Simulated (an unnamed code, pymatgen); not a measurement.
# Powder indexing, worked

The list is the powder pattern of one crystalline phase, taken with Cu Kα (mean) X-rays, λ = 1.54184 Å. Its formula is Ba0.95Mg0.05Sc3.

The pattern is calculated, not measured: kinematic powder X-ray diffraction, neutral independent atoms without anomalous dispersion, Lorentz-polarisation factor of an unpolarised beam without monochromator (pymatgen; no thermal factor). Listed are lines of intensity 1 or more between 10° and 90°.

| 2θ (°) | d (Å) | I |
| --- | --- | --- |
| 17.920 | 4.9498 | 26.9 |
| 25.449 | 3.5000 | 24.0 |
| 31.301 | 2.8577 | 100.0 |
| 36.299 | 2.4749 | 49.5 |
| 40.762 | 2.2136 | 14.2 |
| 44.854 | 2.0207 | 10.9 |
| 52.275 | 1.7500 | 32.7 |
| 55.711 | 1.6499 | 7.4 |
| 59.013 | 1.5653 | 5.0 |
| 62.204 | 1.4924 | 37.9 |
| 65.303 | 1.4289 | 10.8 |
| 68.328 | 1.3728 | 3.4 |
| 71.290 | 1.3229 | 6.0 |
| 77.070 | 1.2374 | 5.0 |
| 79.908 | 1.2005 | 4.5 |
| 82.720 | 1.1667 | 3.1 |
| 85.515 | 1.1356 | 15.2 |
| 88.299 | 1.1068 | 14.2 |

Q: What are the crystal system, the lattice parameters and the possible space groups?

Take 1/d² = (2 sin θ/λ)² for each line. The values are whole multiples N of one number, 0.040816 Å⁻², so the metric is cubic with N = h² + k² + l².

| 2θ (°) | 1/d² (Å⁻²) | N | hkl | a = d√N (Å) |
| --- | --- | --- | --- | --- |
| 17.920 | 0.04081 | 1 | 100 | 4.9499 |
| 25.449 | 0.08163 | 2 | 110 | 4.9497 |
| 31.301 | 0.12245 | 3 | 111 | 4.9497 |
| 36.299 | 0.16326 | 4 | 200 | 4.9498 |
| 40.762 | 0.20408 | 5 | 210 | 4.9498 |
| 44.854 | 0.24490 | 6 | 211 | 4.9498 |
| 52.275 | 0.32653 | 8 | 220 | 4.9497 |
| 55.711 | 0.36734 | 9 | 221, 300 | 4.9498 |
| 59.013 | 0.40816 | 10 | 310 | 4.9498 |
| 62.204 | 0.44898 | 11 | 311 | 4.9497 |
| 65.303 | 0.48979 | 12 | 222 | 4.9498 |
| 68.328 | 0.53061 | 13 | 320 | 4.9497 |
| 71.290 | 0.57143 | 14 | 321 | 4.9497 |
| 77.070 | 0.65305 | 16 | 400 | 4.9498 |
| 79.908 | 0.69388 | 17 | 410, 322 | 4.9497 |
| 82.720 | 0.73469 | 18 | 411, 330 | 4.9498 |
| 85.515 | 0.77551 | 19 | 331 | 4.9497 |
| 88.299 | 0.81633 | 20 | 420 | 4.9497 |

Cell: a = 4.9498 Å; volume 121.3 Å³.

In the true structure no condition holds for general hkl: the lattice is primitive. The space group sets no further condition on zones or rows. Absences alone leave P23, Pm-3, P432, P-43m and Pm-3m; intensities must choose among them.

In the model, 1 formula unit of Ba0.95Mg0.05Sc3 fills the cell, 30.3 Å³ a site, density 3.65 g/cm³.

Structure used (Ba0.95Mg0.05Sc3, Pm-3m (no. 221)):

| site | atom | x | y | z | occupancy |
| --- | --- | --- | --- | --- | --- |
| 1a | Ba/Mg | 0 | 0 | 0 | 0.95/0.05 |
| 3c | Sc | 1/2 | 0 | 1/2 | 1 |

The structure is made up (other elements in a known structure type) and was relaxed with DFT (PBE) in that symmetry; it need not be stable. For this simulation it was changed by hand, without relaxation: Mg replaces 0.05 of the Ba.

What the underlying runs cost (BaSc3), all on 4 threads of Arm Neoverse V2, shared host:

| program | run | level | atoms | k-mesh | cutoff | wall time |
| --- | --- | --- | --- | --- | --- | --- |
| pymatgen | X-ray powder pattern | – | – | – | – | 1.2 s |
| unnamed code | cell relaxation | PBE | 4 | 6×6×6 | 420 eV | 3.5 s |

[A formula made up here can match a known compound.]
